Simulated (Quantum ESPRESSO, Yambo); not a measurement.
# A GW run on MoS2 (2H monolayer) in Yambo, with inputs changed

A base run on MoS2 (2H monolayer), then changed inputs.

Main program and level: Yambo 5.3.0; PBE and many-body steps on it, plane waves.

### Step 1. The structure

The cell holds 3 atoms: 1 Mo and 2 S. Its edges and angles: a = 3.185 Å, b = 3.185 Å, c = 16.000 Å, α = 90.0°, β = 90.0°, γ = 120.0°. Vacuum lies along c.

As a file:

```xyz
3
Lattice="3.1852 0.0000 0.0000 -1.5926 2.7584 0.0000 0.0000 0.0000 16.0000" Properties=species:S:1:pos:R:3
Mo    0.0000    1.8390    8.0000
S     1.5926    0.9195    9.5630
S     1.5926    0.9195    6.4370
```

The structure was relaxed with PBE. The runs that relaxed it are not among those shown.

### Step 2. Base

This step: Yambo 5.3.0; G0W0 on PBE, plane waves, norm-conserving pseudopotentials.

Now the one-shot GW correction: screening in the RPA, then the self-energy of the levels asked for.

The input, gw2.in:

```
HF_and_locXC
gw0
dyson
ppa
em1d
rim_cut
rim_w
RandQpts= 3000000
RandGvec= 100 RL
CUTGeo= "slab z"
RandGvecW= 9 RL
EXXRLvcs= 72 Ry
VXCRLvcs= 288 Ry
Chimod= "HARTREE"
% BndsRnXp
 1 | 99 |
%
NGsBlkXp= 9.5 Ry
% LongDrXp
 1 | 1 | 0 |
%
% GbndRnge
 1 | 99 |
%
DysSolver= "n"
ExtendOut
PPAPntXp= 27.21138 eV
% QPkrange
 1 | 1 | 12 | 15 |
 12 | 12 | 12 | 15 |
%
```

Command:

```sh
$ OMP_NUM_THREADS=1 mpirun -n 4 yambo -F gw2.in -J gw2 -C gw2 > gw2.log
```

Output:

```text
 Yambo, version 5.3.0

 [02] CORE Variables Setup
 =========================

  [... cell, symmetries and grids as in the set-up ...]

  [02.05] Energies & Occupations
  ==============================

  [X] === General ===
  [X] Electronic Temperature                        :  0.000000  0.000000 [eV K]
  [X] Bosonic    Temperature                        :  0.000000  0.000000 [eV K]
  [X] Finite Temperature mode                       : no
  [X] El. density                                   :  0.18495E+24 [cm-3]
  [X] Fermi Level                                   :  0.265295 [eV]

  [X] === Gaps and Widths ===
  [X] Conduction Band Min                           :  1.657368 [eV]
  [X] Valence Band Max                              :  0.000000 [eV]
  [X] Filled Bands                                  :  13
  [X] Empty Bands                                   :   14  199
  [X] Direct Gap                                    :  1.675666 [eV]
  [X] Direct Gap localized at k                     :  12
  [X] Indirect Gap                                  :  1.657368 [eV]
  [X] Indirect Gap between kpts                     :   1  12
  [X] Last valence band width                       :  0.962486 [eV]
  [X] 1st conduction band width                     :  1.095029 [eV]

 [03] Transferred momenta grid and indexing
 ==========================================

 IBZ Q-points                                      :  12
 BZ  Q-points                                      :   81

 K/Q-points units:
 rlu = crystal or reduced units; cc = cartesian coordinates; iku = interal k-units

 Q [ 1]         [rlu]:  0.000000  0.000000  0.000000
 Q [ 2]         [rlu]:  0.14170E-16  0.11111       0.0000
 Q [ 3]         [rlu]:  0.28340E-16  0.22222       0.0000
 Q [ 4]         [rlu]:  0.42510E-16  0.33333       0.0000
 Q [ 5]         [rlu]:  0.56679E-16  0.44444       0.0000
 Q [ 6]         [rlu]:  0.111111  0.111111  0.000000
 Q [ 7]         [rlu]:  0.111111  0.222222  0.000000
 Q [ 8]         [rlu]:  0.111111  0.333333  0.000000
 Q [ 9]         [rlu]:  0.111111  0.444444  0.000000
 Q [10]         [rlu]:  0.222222  0.222222  0.000000
 Q [11]         [rlu]:  0.222222  0.333333  0.000000
 Q [12]         [rlu]:  0.333333  0.333333  0.000000

 [04] Coloumb potential Random Integration (RIM)
 ===============================================

 Performing RIM of v_slab

  [04.01] RIM initialization
  ==========================

  * Diagonal components only detected *

  8 x (sBL volume)        :  0.025824 [a.u.]
  sBZ random points       :  3000000
  Points outside the sBZ  :  24000829
  RL volume               :  0.261471 [a.u.]
  Integrated volume       :  0.261462 [a.u.]

  [04.02] RIM integrals
  =====================

  Gamma point sphere radius             :  0.031447 [a.u.]
  Points outside the sphere             :  2398884
  [Int_sBZ(q=0) 1/q^2]*(Vol_sBZ)^(-1/3) =:  7.374896
                                 should be <:  7.795600

  Summary of Coulomb integrals for non-metallic bands |Q|[au] RIM/Bare

  Q [1] 0.100000E-4 0.946033 * Q [2] 0.133929 0.950002
  Q [6] 0.231971 1.008643 * Q [3] 0.267857 1.013423
  Q [7] 0.354342 1.014362 * Q [4] 0.401786 1.012869
  Q [10] 0.463943 1.010567 * Q [8] 0.482887 1.009963
  Q [5] 0.535715 1.008388 * Q [11] 0.583782 1.007141
  Q [9] 0.613738 1.006517 * Q [12] 0.695914 1.005079
  Non-periodic chartesian directions : none
  Optical renormalization            :  30.23562 [au]
  Polarizability dimension           : length

 [05] Coloumb potential CutOffslab
 =================================

 Cut directionsZ
 Slab Cutoff:Z
 Symmetry test passed : yes

 [06] Dipoles
 ============

  [06.01] Setup: observables and procedures
  =========================================

  [WARNING] [x,Vnl] slows the Dipoles computation. To neglect it rename the ns.kb_pp file

 [07] Dynamic Dielectric Matrix (PPA)
 ====================================

 [WR./gw2//ndb.pp]---------------------------------------------------------------
[...]
<13|nlXC|13> = -16.39224  0.17226E-17 <13|lXC|13> = -15.34980 -0.18882E-15
 <14|nlXC|14> = -11.14032  0.23906E-17 <14|lXC|14> = -15.61706 -0.15105E-14
 <15|nlXC|15> = -11.14032  0.26187E-17 <15|lXC|15> = -15.61706 -0.11518E-30

  Corrections @ K [12] :  [eV]
 <12|nlXC|12> = -17.64755  0.11396E-16 <12|lXC|12> = -14.49068  0.59005E-16
 <13|nlXC|13> = -16.82264 -0.19260E-17 <13|lXC|13> = -16.36228  0.94408E-16
 <14|nlXC|14> = -13.50434  0.18187E-17 <14|lXC|14> = -17.57978  0.35403E-16
 <15|nlXC|15> = -10.37250 -0.24861E-17 <15|lXC|15> = -15.33105  0.11801E-16

  [08.01] Hartree-Fock occupations report
  =======================================

  [Hartree-Fock] === General ===
  [Hartree-Fock] Electronic Temperature             :  0.000000  0.000000 [eV K]
  [Hartree-Fock] Bosonic    Temperature             :  0.000000  0.000000 [eV K]
  [Hartree-Fock] Finite Temperature mode            : no
  [Hartree-Fock] El. density                        :  0.18495E+24 [cm-3]
  [Hartree-Fock] Fermi Level                        :  0.265295 [eV]

  [Hartree-Fock] === Gaps and Widths ===
  [Hartree-Fock] Conduction Band Min                :  1.982803 [eV]
  [Hartree-Fock] Valence Band Max                   : -0.103589 [eV]
  [Hartree-Fock] Filled Bands                       :  13
  [Hartree-Fock] Empty Bands                        :   14  199
  [Hartree-Fock] Direct Gap                         :  2.335663 [eV]
  [Hartree-Fock] Direct Gap localized at k          :  11
  [Hartree-Fock] Indirect Gap                       :  2.086392 [eV]
  [Hartree-Fock] Indirect Gap between kpts          :   2   7
  [Hartree-Fock] Last valence band width            :  0.938858 [eV]
  [Hartree-Fock] 1st conduction band width          :  5.246331 [eV]

 [09] Dyson equation: Newton solver
 ==================================

  [09.01] RIM-W interpolation
  ===========================

  [WARNING] RIM-W works only for 2D semiconductors with slab cutoff
  Found compatible q grid: 2D
  q_min[ 1 ]:  0.11111      0.32978E-11   0.0000     [rlu]
   0.111111  0.055556  0.000000 [iku]
  q_min[ 2 ]:  0.14170E-16  0.11111       0.0000     [rlu]
   0.14170E-16  0.11111       0.0000     [iku]
  G-vectors :   9
  G-vectors loaded:   63
  Number of interpolated frequencies:  2

  Evaluating coefficients q = 0
  Evaluating coefficients q = 0

  [09.02] RIM-W integrals
  =======================

  8 x (sBL volume)        :  0.025824 [a.u.]
  sBZ random points       :  3000000
  Points outside the sBZ  :  24000829
  RL volume               :  0.261471 [a.u.]
  Integrated volume       :  0.261462 [a.u.]

  [09.03] RIM integrals
  =====================

  Comparison between head Wc = W - v averages: < Wc > [au] RIM-W/RIM

   < -Wc [Q = 1] > 0.287748E-1 0.430536E-4 * < -Wc [Q = 2] > 0.005265 0.005147
   < -Wc [Q = 3] > 0.001090 0.001073 * < -Wc [Q = 4] > 0.394164E-3 0.390716E-3
   < -Wc [Q = 5] > 0.185542E-3 0.184506E-3 * < -Wc [Q = 6] > 0.001543 0.001515
   < -Wc [Q = 7] > 0.543542E-3 0.538085E-3 * < -Wc [Q = 8] > 0.244781E-3 0.243322E-3
   < -Wc [Q = 9] > 0.128742E-3 0.128210E-3 * < -Wc [Q = 10] > 0.272364E-3 0.270726E-3
   < -Wc [Q = 11] > 0.148117E-3 0.147532E-3 * < -Wc [Q = 12] > 0.914383E-4 0.911776E-4

  Comparison between head Wc = W - v averages: < Wc > [au] RIM-W/RIM

   < -Wc [G = 1,G`=0] > 0.287748E-1 0.430536E-4 * < -Wc [G = 2,G`=0] >-0.001404 0.000000
   < -Wc [G = 3,G`=0] >-0.001404 0.000000 * < -Wc [G = 4,G`=0] >-0.627370E-6  0.00000
   < -Wc [G = 5,G`=0] >-0.627370E-6  0.00000 * < -Wc [G = 6,G`=0] > 0.102883E-3  0.00000
   < -Wc [G = 7,G`=0] > 0.102883E-3  0.00000 * < -Wc [G = 8,G`=0] >-0.150020E-4  0.00000
   < -Wc [G = 9,G`=0] >-0.150020E-4  0.00000

 [10] G0W0 (W PPA)
 =================

 [  GW  ] Bands range     :    1   99
 [GW/PPA] G damping       :  0.100000 [eV]

 QP @ state[ 1 ] K range:  1  1
 QP @ state[ 1 ] b range:  12  15
 QP @ state[ 2 ] K range:  12  12
 QP @ state[ 2 ] b range:  12  15

  Sc/G bands                                       :    1   99
  Sc/G damping                                     :  0.100000 ev
  Sc bands terminator                              : no
  Sx RL components                                 :   9759

  QP @ state[ 1 ] K range                          :  1  1
  QP @ state[ 1 ] b range                          :  12  15
  QP @ state[ 2 ] K range                          :  12  12
  QP @ state[ 2 ] b range                          :  12  15
  GF energies kind                                 : Perdew, Burke & Ernzerhof(X)+Perdew, Burke & Ernzerhof(C)
  GF WF`s kind                                     : Perdew, Burke & Ernzerhof(X)+Perdew, Burke & Ernzerhof(C)
  Xs energies kind                                 : Perdew, Burke & Ernzerhof(X)+Perdew, Burke & Ernzerhof(C)
  Xs WF`s kind                                     : Perdew, Burke & Ernzerhof(X)+Perdew, Burke & Ernzerhof(C)

 [14] Game Over & Game summary
```

Wall time 9 min (4 MPI ranks of Arm Neoverse V2, shared host); peak memory 2.4 GiB; 36 min of CPU time.

Numbers from this step:

```yaml
g0w0_gap_on_the_points_computed: 2.621 eV
starting_gap_on_the_mesh: 1.657 eV
k_of_the_valence_top: 0.3333, 0.3333, 0
k_of_the_conduction_bottom: 0.3333, 0.3333, 0
least_direct_g0w0_gap_on_the_computed_points: 2.621 eV
z_at_the_valence_top: 0.7515
z_at_the_conduction_bottom: 0.7476
```

The gap on the mesh goes from 1.66 eV to 2.62 eV, a correction of +0.96 eV.

### Step 3. Core charge in Vxc

gw6.in, as its differences from gw2.in of step 2:

```diff
@@ -31 +31,2 @@
 %
+UseNLCC
```

Command:

```sh
$ OMP_NUM_THREADS=1 mpirun -n 4 yambo -F gw6.in -J gw6,gw2_W -C gw6 > gw6.log
```

Output:

```text
 Yambo, version 5.3.0

 [02] CORE Variables Setup
 =========================

  [... cell, symmetries and grids as in the set-up ...]

  [02.05] Energies & Occupations
  ==============================

  [X] === General ===
  [X] Electronic Temperature                        :  0.000000  0.000000 [eV K]
  [X] Bosonic    Temperature                        :  0.000000  0.000000 [eV K]
  [X] Finite Temperature mode                       : no
  [X] El. density                                   :  0.18495E+24 [cm-3]
  [X] Fermi Level                                   :  0.265295 [eV]

  [X] === Gaps and Widths ===
  [X] Conduction Band Min                           :  1.657368 [eV]
  [X] Valence Band Max                              :  0.000000 [eV]
  [X] Filled Bands                                  :  13
  [X] Empty Bands                                   :   14  199
  [X] Direct Gap                                    :  1.675666 [eV]
  [X] Direct Gap localized at k                     :  12
  [X] Indirect Gap                                  :  1.657368 [eV]
  [X] Indirect Gap between kpts                     :   1  12
  [X] Last valence band width                       :  0.962486 [eV]
  [X] 1st conduction band width                     :  1.095029 [eV]

 [03] Transferred momenta grid and indexing
 ==========================================

 IBZ Q-points                                      :  12
 BZ  Q-points                                      :   81

 K/Q-points units:
 rlu = crystal or reduced units; cc = cartesian coordinates; iku = interal k-units

 Q [ 1]         [rlu]:  0.000000  0.000000  0.000000
 Q [ 2]         [rlu]:  0.14170E-16  0.11111       0.0000
 Q [ 3]         [rlu]:  0.28340E-16  0.22222       0.0000
[...]
Q [ 8]         [rlu]:  0.111111  0.333333  0.000000
 Q [ 9]         [rlu]:  0.111111  0.444444  0.000000
 Q [10]         [rlu]:  0.222222  0.222222  0.000000
 Q [11]         [rlu]:  0.222222  0.333333  0.000000
 Q [12]         [rlu]:  0.333333  0.333333  0.000000

 [04] Coloumb potential Random Integration (RIM)
 ===============================================

 Summary of Coulomb integrals for non-metallic bands |Q|[au] RIM/Bare

 Q [1] 0.100000E-4 0.946033 * Q [2] 0.133929 0.950002
 Q [6] 0.231971 1.008643 * Q [3] 0.267857 1.013423
 Q [7] 0.354342 1.014362 * Q [4] 0.401786 1.012869
 Q [10] 0.463943 1.010567 * Q [8] 0.482887 1.009963
 Q [5] 0.535715 1.008388 * Q [11] 0.583782 1.007141
 Q [9] 0.613738 1.006517 * Q [12] 0.695914 1.005079
 Non-periodic chartesian directions : none
 Optical renormalization            :  30.23562 [au]
 Polarizability dimension           : length

 [05] Coloumb potential CutOff slab z
 ====================================

 [06] Dipoles
 ============

  [06.01] Setup: observables and procedures
  =========================================

 [07] Dynamic Dielectric Matrix (PPA)
 ====================================

  Sc/G bands                                       :    1   99
  Sc/G damping                                     :  0.100000 ev
  Sc bands terminator                              : no
  Sx RL components                                 :   9759

  QP @ state[ 1 ] K range                          :  1  1
  QP @ state[ 1 ] b range                          :  12  15
  QP @ state[ 2 ] K range                          :  12  12
  QP @ state[ 2 ] b range                          :  12  15
  GF energies kind                                 : Perdew, Burke & Ernzerhof(X)+Perdew, Burke & Ernzerhof(C)
  GF WF`s kind                                     : Perdew, Burke & Ernzerhof(X)+Perdew, Burke & Ernzerhof(C)
  Xs energies kind                                 : Perdew, Burke & Ernzerhof(X)+Perdew, Burke & Ernzerhof(C)
  Xs WF`s kind                                     : Perdew, Burke & Ernzerhof(X)+Perdew, Burke & Ernzerhof(C)

 [14] Game Over & Game summary
```

Wall time 1.9 min (4 MPI ranks); peak memory 2.4 GiB; 7.7 min of CPU time.

This step gave:

* G0W0 gap on the points computed: 2.654 eV
* starting gap on the mesh: 1.657 eV
* k of the valence top: 0.3333, 0.3333, 0
* k of the conduction bottom: 0.3333, 0.3333, 0
* least direct G0W0 gap on the computed points: 2.654 eV
* Z at the valence top: 0.7515
* Z at the conduction bottom: 0.7476

Against G0W0 in Yambo (9×9×1 mesh, 99 bands, screening to 129.3 eV, Godby-Needs plasmon pole), the gap moves by +0.033 eV.

### Step 4. Pole fitted at another frequency

gw7.in, as its differences from gw6.in of step 3:

```diff
@@ -26,3 +26,3 @@
 ExtendOut
-PPAPntXp= 27.21138 eV
+PPAPntXp= 10 eV
 % QPkrange
@@ -31,2 +31 @@
 %
-UseNLCC
```

Command:

```sh
$ OMP_NUM_THREADS=1 mpirun -n 4 yambo -F gw7.in -J gw7 -C gw7 > gw7.log
```

Output:

```text
 Yambo, version 5.3.0

 [02] CORE Variables Setup
 =========================

  [... cell, symmetries and grids as in the set-up ...]

  [02.05] Energies & Occupations
  ==============================

  [X] === General ===
  [X] Electronic Temperature                        :  0.000000  0.000000 [eV K]
  [X] Bosonic    Temperature                        :  0.000000  0.000000 [eV K]
  [X] Finite Temperature mode                       : no
  [X] El. density                                   :  0.18495E+24 [cm-3]
[...]
QP @ state[ 1 ] b range                          :  12  15
  QP @ state[ 2 ] K range                          :  12  12
  QP @ state[ 2 ] b range                          :  12  15
  GF energies kind                                 : Perdew, Burke & Ernzerhof(X)+Perdew, Burke & Ernzerhof(C)
  GF WF`s kind                                     : Perdew, Burke & Ernzerhof(X)+Perdew, Burke & Ernzerhof(C)
  Xs energies kind                                 : Perdew, Burke & Ernzerhof(X)+Perdew, Burke & Ernzerhof(C)
  Xs WF`s kind                                     : Perdew, Burke & Ernzerhof(X)+Perdew, Burke & Ernzerhof(C)

 [14] Game Over & Game summary
```

Wall time 9.1 min (4 MPI ranks); peak memory 2.4 GiB; 36 min of CPU time.

This step gave:

```
G0W0 gap on the points computed              : 2.523 eV
starting gap on the mesh                     : 1.657 eV
k of the valence top                         : 0.3333, 0.3333, 0
k of the conduction bottom                   : 0.3333, 0.3333, 0
least direct G0W0 gap on the computed points : 2.523 eV
```

Against G0W0 in Yambo (9×9×1 mesh, 99 bands, screening to 129.3 eV, Godby-Needs plasmon pole), the gap moves by −0.099 eV.

### Step 5. The runs together

Times are wall times on 4 MPI ranks of Arm Neoverse V2, shared host, good to a factor of about two.

| run | mesh | bands | screening cutoff (eV) | DFT gap (eV) | gap on the mesh (eV) | direct (eV) | time |
| --- | --- | --- | --- | --- | --- | --- | --- |
| base | 9×9×1 | 99 | 129.3 | 1.657 | 2.621 | 2.621 | 9 min |
| core charge in Vxc | 9×9×1 | 99 | 129.3 | 1.657 | 2.654 | 2.654 | 1.9 min |
| pole fitted at another frequency | 9×9×1 | 99 | 129.3 | 1.657 | 2.523 | 2.523 | 9.1 min |

### Step 6. Summary of results

```
base                             : 2.621 eV
core charge in Vxc               : 2.654 eV
pole fitted at another frequency : 2.523 eV
known limits                     : not at the basis limit; no spin-orbit coupling
```

Core charge in Vxc: +0.033 eV against base (keys changed: UseNLCC). Pole fitted at another frequency: −0.099 eV against base (keys changed: PPAPntXp). Bands and cutoff are finite, so the gap is not at the basis limit. The miss can reach some tenths of an eV and take either sign; the mesh is an error of its own. In the G0W0 runs levels were corrected at 2 k points alone, so a gap called «on the mesh» is the least over those, and an edge elsewhere would be missed. The many-body steps are scalar-relativistic: spin-orbit coupling is not in them.

[Paths, hosts, dates, memory and timing lines, banners, echoed tables and standing remarks are left out of the program output.]

[Logs are printed without paths, hosts, clocks, repeated set-up lines and the standing remarks that a program may print on its own settings, such as how far it seeks lower states.]

[Runs of the session that timed out or met a known fault of the program may be left out.]

[Hosts, paths, dates, database ids (printed as entryN), source tags and the programs' standing remarks are cut or masked in the printed files.]

[This study's Quantum ESPRESSO runs used version 7.5.]
